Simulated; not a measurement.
# F-SnSn-F chair monolayer in a perpendicular field, part 2 of 2

Wanted: the out-of-plane response of the F-SnSn-F chair monolayer. A positive field points along +c.

Plane-wave DFT, PBE-D3(BJ), built-in PAW (set soft_1); PAW set soft_1.

So far. Step 2 (Relaxing the slab): The lattice constant a goes from 4.587 to 4.983 Å.

**3. Atoms held, field 0**

A sawtooth potential applies the field, turning back in the middle of the vacuum. With the dipole correction the typed value is the field outside the slab. The induced dipole is small, so the SCF threshold is tight.

The cell differs from the one that the last finished run ended in (c 40.647 → 22.460 Å).

input.yaml reads:

```yaml
crystal:
  lattice:
    - [4.9828301529, 0.0, 0.0]
    - [-2.4914150765, 4.3152574952, 0.0]
    - [0.0, 0.0, 22.460245418]
  atoms:
    - { symbol: F, position: [0.6666666667, 0.3333333333, 0.4007079991] }
    - { symbol: Sn, position: [0.6666666667, 0.3333333333, 0.4880597805] }
    - { symbol: Sn, position: [0.3333333333, 0.6666666667, 0.5119402195] }
    - { symbol: F, position: [0.3333333333, 0.6666666667, 0.5992920009] }
kpoints:
  mp_grid: { grid: [12, 12, 1] }
  band_path:
    path: [[0, 0, 0], [0.5, 0, 0], [0.33333333, 0.33333333, 0], [0, 0, 0]]
    npoints: 16
hamiltonian:
  xc: pbe
  dispersion: d3bj
  pseudopotentials: { kind: paw, paw: { folder: soft_1 } }
scf:
  occupations: { method: fermi_dirac, width: 0.02585 }
  convergence: { dr2_threshold: 1.0e-10 }
efield:
  axis: 3
  dipole_correction: true
  ramp_position: 0.97
  ramp_width: 0.06
  amplitude: 0
output:
  dos: { projected: true, e_range: [-6, 5] }
  write_potential: true
  write_density: true
  volumetric_format: npy
  elf: true
```

On the command line:

```console
dft run input.yaml --threads 2 --pin off --max-ram 3072MiB --backend cpu --events-out ev --progress --plain --runs-dir out
```

Numbers of over 12 decimals in the logs are rounded to 6 here.

Output:

```text
[...]
Crystal: 4 atoms, lattice volume = 482.945 Å³
Basis set: ecut = 420 eV, 9429 PW (Γ)
Bands: 26, of which v1, the nominal top of the filled ones, is band 21 counted from 1 (20 counted from 0)
Symmetry: 6 space group operations
k-points: 19 of 144 (time reversal used)
[...]
SCF iter   1: F=—  HF=-13667.862211 eV  |F-HF|=—  |Δ(HF+E_count)|=         —  Δρ=3.84e-2  dr2=7.97e0  ethr=3.10e-3  p=0.000 e·Å  D=1.61e-14 V/Å  ΔV_dip=-0.00 eV  dr2_dipole=3.50e-10  V_vac-E_F(+/−)=5.62/5.62 eV  ⟨swp⟩=8.3  Hψ=2572  notcnv=0
efield: sawtooth ramp at fractional position 0.9700 (set: `efield.ramp_position`, or a place that a band, a saddle search or an elastic batch's reference lends), width 0.0600; the density the first Hamiltonian is built on has a dipole p = 0.000 e·Å; the dipole correction subtracts the counter field D = 1.61e-14 V/Å, which shifts the + side's vacuum level by -0.00 eV against the − side's; the planar-averaged density in the ramp window peaks in size at 7.0e-7 e/Å³
[...]
SCF iter   2: F=—  HF=-13676.687926 eV  |F-HF|=—  |Δ(HF+E_count)|=    8.83e0  Δρ=1.38e-1  dr2=9.70e1  ethr=3.10e-3  p=-0.000 e·Å  D=-8.37e-6 V/Å  ΔV_dip=0.00 eV  dr2_dipole=3.16e-7  V_vac-E_F(+/−)=5.84/5.84 eV  ⟨swp⟩=5.4  Hψ=1696  notcnv=0  defer=17  recentre
[...]
SCF iter  13: F=-13665.466547 eV  HF=-13665.466547 eV  |F-HF|=3.09e-11  |Δ(HF+E_count)|=  3.46e-11  Δρ=7.92e-8  dr2=2.90e-11  ethr=1.00e-12  p=-0.000 e·Å  D=-1.92e-7 V/Å  ΔV_dip=0.00 eV  dr2_dipole=9.72e-13  V_vac-E_F(+/−)=6.92/6.92 eV  ⟨swp⟩=13.1  Hψ=2060  notcnv=0
SCF 1 converged in 13 iterations: F = -13665.466547 eV  dr2 = 2.90e-11
[...]
NSCF: frozen V_eff on 49 k-points
efield: sawtooth ramp at fractional position 0.9700 (kept from the solve that this one continues, or follows in the run), width 0.0600; the density the first Hamiltonian is built on has a dipole p = -0.000 e·Å; the dipole correction subtracts the counter field D = -1.92e-7 V/Å, which shifts the + side's vacuum level by +0.00 eV against the − side's; the planar-averaged density in the ramp window peaks in size at 2.2e-6 e/Å³
[...]
SCF converged after 13 iterations
Free energy (F): -13665.466547 eV
[...]
Internal energy: -13665.465792 eV  (E = F + TS)
E sigma→0 (E₀):  -13665.466169 eV
Entropy (-TS):   -0.000755 eV (-0.189 meV/atom)
Fermi energy:    -4.435929 eV
Dipole field:    D = 0.000001 V/Å  (p = 0.000002 e·Å, saw-weighted, corrected)
Work function:   Φ+ = 6.9185 eV   Φ− = 6.9185 eV
Levels:          The Fermi level and band energies are counted from a zero that moves with the ramp; work functions are not
[...]
--- Band table (eV; the first three rows and the last of 19) ---
  k-point 0: bands = [... 17 lower, -7.7326, -7.7326, -5.1984, -4.4443, -4.4443, -2.5885, -1.0630, -1.0630, ... 1 higher]
  k-point 1: bands = [... 17 lower, -7.7317, -7.7238, -5.6905, -4.5289, -3.9511, -2.5255, -1.0817, -0.8708, ... 1 higher]
  k-point 2: bands = [... 17 lower, -7.7299, -7.7011, -6.3232, -4.7281, -3.3837, -2.3582, -0.9408, -0.3534, ... 1 higher]
  k-point 18: bands = [... 17 lower, -7.7557, -7.4579, -7.4579, -6.0135, -0.6662, -0.6662, -0.2625, -0.2625, ... 1 higher]
```

The job ended after 24 s (2 threads of Arm Neoverse V2, shared host; peak memory 0.75 GiB).

Reading the cycles: dr2 is the Hartree energy of the density residual (eV), the measure of convergence; HF is the Harris–Foulkes estimate of the energy, which meets the free energy F at convergence.

This step gave:

```
energy at zero smearing   : -13665.4662 eV
work function, upper face : 6.919 eV
dipole along the normal   : 1.77e-6 e·Å
```

Running mean over a fixed 2.7 Å (it still follows the layers) of the planar mean; the ramp of the sawtooth is left out. The electron's electrostatic potential energy less the Fermi level by z:

z (Å), electron's electrostatic potential energy less the Fermi level (eV) and a bar from the least value:
```
        3       6.92 ##############################
        4       6.92 ##############################
        5       6.92 ##############################
        6       6.92 ##############################
        7       6.87 ##############################
        8       5.76 ##########################
        9       3.92 #####################
       10      -0.22 ########
       11      -2.83 
       12      -1.74 ###
       13       2.13 ###############
       14       5.14 #########################
       15       6.53 #############################
       16       6.91 ##############################
       17       6.92 ##############################
       18       6.92 ##############################
       19       6.92 ##############################
```

The density of states has structure finer than the step of the table below, so its rows give means over 0.25 eV, whole bins alone (the curve runs from -6 to 1.99 eV). Peaks (eV: height): -3.820: 24.7, -3.300: 100, -2.880: 12.3.

Density of states against energy, zero at the Fermi level; means over each step:

```
energy (eV)  density of states (states/eV a cell)
      -5.75                                  1.16
      -5.50                                  1.28
      -5.25                                 0.108
      -5.00                                     0
      -4.75                                     0
      -4.50                                     0
      -4.25                                     0
      -4.00                                  4.87
      -3.75                                  12.9
      -3.50                                  5.91
      -3.25                                  18.2
      -3.00                                  3.60
      -2.75                                  3.15
      -2.50                                  1.14
      -2.25                                 0.663
      -2.00                                 0.442
      -1.75                                 0.298
      -1.50                                  1.14
      -1.25                                  1.57
      -1.00                                  2.05
      -0.75                                  1.75
      -0.50                                  1.02
      -0.25                                 0.723
       0.00                                 0.233
       0.25                                0.0885
       0.50                                 0.172
       0.75                                 0.238
       1.00                                 0.348
       1.25                                  1.08
       1.50                                  1.99
       1.75                                 0.997
```

Projected DOS per atom over height of the atomic layer and energy from the Fermi level. Layers: F Sn Sn F from below.

Ten even steps from '_' (0.0 states/eV) to '@' (5.0 states/eV), each cell a mean:
```
__....__
__....__
________
________
________
________
________
__....__
__....__
________
________
________
________
::____::
@@____@@
%%::::%%
==....==
________
________
________
________
________
```
Columns: height of the atomic layer (Å) from 9 to 13.5 (not evenly spaced); rows upwards: energy from the Fermi level (eV) from -5.96 to 1.96.

The electronic bands at the labelled points (eV, zero at the Fermi level):

```
  point  band 18  band 19  band 20  band 21  band 22  band 23  band 24  band 25
      Γ    -3.30    -3.30    -0.76    -0.01    -0.01     1.85     3.37     3.37
halfway    -3.29    -3.23    -2.37    -0.51     1.31     2.30     4.08     4.81
      M    -3.29    -3.15    -2.88    -0.85     1.26     3.17     4.26     6.79
halfway    -3.31    -3.11    -2.92    -1.31     2.35     3.34     4.20     5.47
      K    -3.32    -3.02    -3.02    -1.58     3.77     3.77     4.17     4.17
halfway    -3.30    -3.21    -2.51    -0.84     1.93     2.52     3.56     5.60
      Γ    -3.30    -3.30    -0.76    -0.01    -0.01     1.85     3.37     3.37
```

Electrostatic potential energy in the ca plane at fractional y = 0.333, with atoms of F and Sn within 0.2 Å of it. With pseudopotentials it is smooth inside the atoms' cores, unlike the true potential.

Values in eV, 7 rows by 16 columns, each cell a mean:
```
  2   2   2   2   3   3   2   1  -6 -10  -2   1   2   2   2   2
  2   2   2   3   3   3  -4 -18 -19 -20  -8   0   2   2   2   2
  2   2   2   2   3   3  -8 -26 -19 -13 -10   0   2   2   2   2
  2   2   2   2   3   3   2  -3 -12 -18  -4   1   2   2   2   2
  2   2   2   2   2   2   2   1  -2  -4  -2   1   2   2   2   2
  2   2   2   2   2   2   2   1  -1  -4  -2   1   2   3   2   2
  2   2   2   2   2   2   2   1  -1  -3  -2   1   2   2   2   2
```
Columns run along c (16.0 Å, from fractional 0.09 to 0.80 of the cell; values clipped at the 3rd and 97th percentile), rows up along a (5.0 Å). Atoms in or near the plane, at fractional coordinates: F at (0.40, 0.67), Sn at (0.49, 0.67).

ELF in the ca plane at fractional y = 0.333, with atoms of F and Sn within 0.2 Å of it. It is the smooth field of the valence electrons, not physical close to the nuclei.

Ten even steps from '0' (0.00) to '9' (0.80), each cell a mean:
```
00000000000000000122201356764100000000000000
00000000000000001357631234455200000000000000
00000000000000002589973221245410000000000000
00000000000000003798884100035420000000000000
00000000000000003798884100035420000000000000
00000000000000002599973211245410000000000000
00000000000000001367742233455300000000000000
00000000000000000123211356664100000000000000
00000000000000000000000357763100000000000000
00000000000000000000000256652101111000000000
00000000000000000000001245542101221000000000
00000000000000000000000246542101111000000000
00000000000000000000000357753100000000000000
```
Columns run along c (16.0 Å, from fractional 0.09 to 0.80 of the cell), rows up along a (5.0 Å). Atoms in or near the plane, at fractional coordinates: F at (0.40, 0.67), Sn at (0.49, 0.67).

Valence density in the ca plane at fractional y = 0.333, with atoms of F and Sn within 0.2 Å of it. It is the smooth field of the valence electrons, not physical close to the nuclei.

Values in units of 1e0 e/Å³, 7 rows by 16 columns, each cell a mean:
```
0.0 0.0 0.0 0.0 0.0 0.0 0.0 0.1 0.2 0.3 0.1 0.0 0.0 0.0 0.0 0.0
0.0 0.0 0.0 0.0 0.0 0.0 0.8 3.0 1.7 3.8 0.2 0.0 0.0 0.0 0.0 0.0
0.0 0.0 0.0 0.0 0.0 0.0 1.4 5.7 2.8 6.3 0.3 0.0 0.0 0.0 0.0 0.0
0.0 0.0 0.0 0.0 0.0 0.0 0.1 0.5 0.4 0.9 0.1 0.0 0.0 0.0 0.0 0.0
0.0 0.0 0.0 0.0 0.0 0.0 0.0 0.0 0.1 0.2 0.1 0.0 0.0 0.0 0.0 0.0
0.0 0.0 0.0 0.0 0.0 0.0 0.0 0.0 0.0 0.1 0.1 0.0 0.0 0.0 0.0 0.0
0.0 0.0 0.0 0.0 0.0 0.0 0.0 0.0 0.0 0.1 0.1 0.0 0.0 0.0 0.0 0.0
```
Columns run along c (16.0 Å, from fractional 0.09 to 0.80 of the cell), rows up along a (5.0 Å). Atoms in or near the plane, at fractional coordinates: F at (0.40, 0.67), Sn at (0.49, 0.67).

The work function of the upper face is 6.92 eV.

**4. Atoms held, field 0.1 V/Å**

Changes to input.yaml since step 3:

```diff
@@ -25,7 +25,6 @@
   dipole_correction: true
-  ramp_position: 0.97
-  ramp_width: 0.06
-  amplitude: 0
+  ramp_position: 0.923
+  ramp_width: 0.154
+  amplitude: 0.1
 output:
-  dos: { projected: true, e_range: [-6, 5] }
   write_potential: true
@@ -33,2 +32 @@
   volumetric_format: npy
-  elf: true
```

Output:

```text
[...]
Crystal: 4 atoms, lattice volume = 482.945 Å³
Basis set: ecut = 420 eV, 9429 PW (Γ)
Bands: 26, of which v1, the nominal top of the filled ones, is band 21 counted from 1 (20 counted from 0)
Symmetry: 6 space group operations
k-points: 19 of 144 (time reversal used)
[...]
k-point 0: bands = [... 17 lower, -7.7172, -7.7172, -5.1986, -4.4444, -4.4444, -2.5892, -1.0632, -1.0632, ... 1 higher]
  k-point 1: bands = [... 17 lower, -7.7172, -7.7112, -5.6905, -4.5290, -3.9512, -2.5262, -1.0819, -0.8709, ... 1 higher]
  k-point 2: bands = [... 17 lower, -7.7171, -7.6932, -6.3229, -4.7281, -3.3839, -2.3589, -0.9410, -0.3536, ... 1 higher]
  k-point 18: bands = [... 17 lower, -7.7515, -7.4854, -7.4267, -6.0133, -0.6704, -0.6630, -0.2657, -0.2595, ... 1 higher]
[key lines of the parts left out:]
SCF converged after 14 iterations
Free energy (F): -13665.468591 eV
Fermi energy:    -4.436017 eV
Dipole field:    D = 0.015324 V/Å  (p = 0.040899 e·Å, saw-weighted, corrected)
```

Run time: 25 s. Hardware: 2 threads; peak memory 0.69 GiB; 50 s of CPU time.

The dipole is 0.0409 e·Å.

**5. Atoms held, field -0.1 V/Å**

Changes to input.yaml since step 4:

```diff
@@ -27,3 +27,3 @@
   ramp_width: 0.154
-  amplitude: 0.1
+  amplitude: -0.1
 output:
```

Output:

```text
[...]
Crystal: 4 atoms, lattice volume = 482.945 Å³
Basis set: ecut = 420 eV, 9429 PW (Γ)
Bands: 26, of which v1, the nominal top of the filled ones, is band 21 counted from 1 (20 counted from 0)
Symmetry: 6 space group operations
k-points: 19 of 144 (time reversal used)
[...]
k-point 0: bands = [... 17 lower, -7.7172, -7.7172, -5.1986, -4.4444, -4.4444, -2.5892, -1.0632, -1.0632, ... 1 higher]
  k-point 1: bands = [... 17 lower, -7.7172, -7.7112, -5.6905, -4.5290, -3.9512, -2.5262, -1.0819, -0.8709, ... 1 higher]
  k-point 2: bands = [... 17 lower, -7.7171, -7.6932, -6.3229, -4.7281, -3.3839, -2.3589, -0.9410, -0.3536, ... 1 higher]
  k-point 18: bands = [... 17 lower, -7.7515, -7.4854, -7.4267, -6.0133, -0.6704, -0.6630, -0.2657, -0.2595, ... 1 higher]
[key lines of the parts left out:]
SCF converged after 14 iterations
Free energy (F): -13665.468591 eV
Fermi energy:    -4.436017 eV
Dipole field:    D = -0.015324 V/Å  (p = -0.040900 e·Å, saw-weighted, corrected)
```

Run time: 25 s. Hardware: 2 threads; peak memory 0.69 GiB.

The dipole is -0.0409 e·Å.

**6. Response, atoms held**

This step: plane-wave DFT, PBE-D3(BJ), built-in PAW (set soft_1); response to a field along the normal, atoms held; PAW set soft_1.

The dipoles give the slope, and the difference of two potentials shows where the field is screened.

This step gave:

| Property | Result |
| --- | --- |
| equivalent conductor thickness p/(ε₀AE) | 3.442 Å |
| distance between the outer atoms | 4.460 Å |

The dipole of the cell by applied field:

```
applied field (V/Å)  dipole of the cell (e·Å)
            -0.1000                   -0.0409
             0.0000                    1.8e-6
             0.1000                    0.0409
```

Local field over the applied field, running mean. From the potentials at -0.1 and 0.1 V/Å; running mean over 2.5 Å. The local field over applied field by z:

```
z (Å)  local field over applied field
 4.07                           1.000
 4.49                           1.000
 4.91                           1.000
 5.19                           1.000
 5.62                           0.999
 6.04                           0.998
 6.46                           0.994
 6.74                           0.987
 7.16                           0.962
 7.58                           0.912
 8.00                           0.845
 8.28                           0.793
 8.70                           0.709
 9.12                           0.618
 9.55                           0.505
 9.83                           0.426
10.25                           0.322
10.67                           0.249
11.09                           0.224
11.37                           0.224
11.79                           0.249
12.21                           0.322
12.63                           0.426
12.91                           0.505
13.34                           0.618
13.76                           0.709
14.18                           0.793
14.46                           0.845
14.88                           0.912
15.30                           0.962
15.72                           0.987
16.00                           0.994
16.42                           0.998
16.85                           0.999
17.27                           1.000
17.55                           1.000
17.97                           1.000
18.39                           1.000
```

Electrons, planar mean, per unit field. Induced electron density against z:

```
z (Å)  induced electron density (e/Å³ per V/Å)
 4.07                                   1.1e-8
 4.49                                   1.6e-8
 4.91                                   2.3e-7
 5.19                                   4.9e-7
 5.62                                   1.4e-6
 6.04                                   5.5e-6
 6.46                                   1.9e-5
 6.74                                   4.4e-5
 7.16                                   1.4e-4
 7.58                                   4.4e-4
 8.00                                  0.00119
 8.28                                  0.00198
 8.70                                  0.00196
 9.12                                  0.00106
 9.55                                   4.7e-4
 9.83                                   3.7e-4
10.25                                  0.00230
10.67                                  0.00291
11.09                                   7.8e-4
11.37                                  -7.8e-4
11.79                                 -0.00291
12.21                                 -0.00230
12.63                                  -3.7e-4
12.91                                  -4.7e-4
13.34                                 -0.00106
13.76                                 -0.00196
14.18                                 -0.00198
14.46                                 -0.00119
14.88                                  -4.4e-4
15.30                                  -1.4e-4
15.72                                  -4.4e-5
16.00                                  -1.9e-5
16.42                                  -5.5e-6
16.85                                  -1.4e-6
17.27                                  -4.9e-7
17.55                                  -2.3e-7
17.97                                  -1.6e-8
18.39                                  -1.1e-8
```

By hand: between -0.1 and 0.1 V/Å the dipole changes by 0.08180 e·Å, a slope of 0.4090 e·Å²/V. A perfect conductor of thickness t has p = ε₀AEt, so t = 180.95 × 0.4090 / 21.502 = 3.44 Å (e/ε₀ = 180.95 V·Å, A in Å²).

The induced dipole is that of a conductor 3.44 Å thick.

**7. Summary of results**

| Property | Result |
| --- | --- |
| gap without field | none |
| work function, upper face | 6.92 eV |
| equivalent conductor thickness, atoms held | 3.44 Å |

The induced dipole equals that of a perfect conductor 3.44 Å thick, while the outer atoms lie 4.46 Å apart. There is no gap over 0.03 eV, with or without the field. Spin-orbit coupling is left out, which matters for the bands of elements this heavy.

[Logs are printed without paths, hosts, clocks, repeated set-up lines and the standing remarks that a program may print on its own settings, such as how far it seeks lower states.]

[Hosts, paths, dates, database ids (printed as entryN), source tags and the programs' standing remarks are cut or masked in the printed files.]

[Maps of the electrostatic potential energy from the program leave out the sawtooth potential of an applied field or a dipole correction, so their vacuum need not be flat; planar profiles and work functions include it.]

[The density of states shown here was stored with 400 of the rows of the run's finer table, so its peaks can read low, often by over a quarter, or be missed, and its means over a window can be off by a tenth or more.]
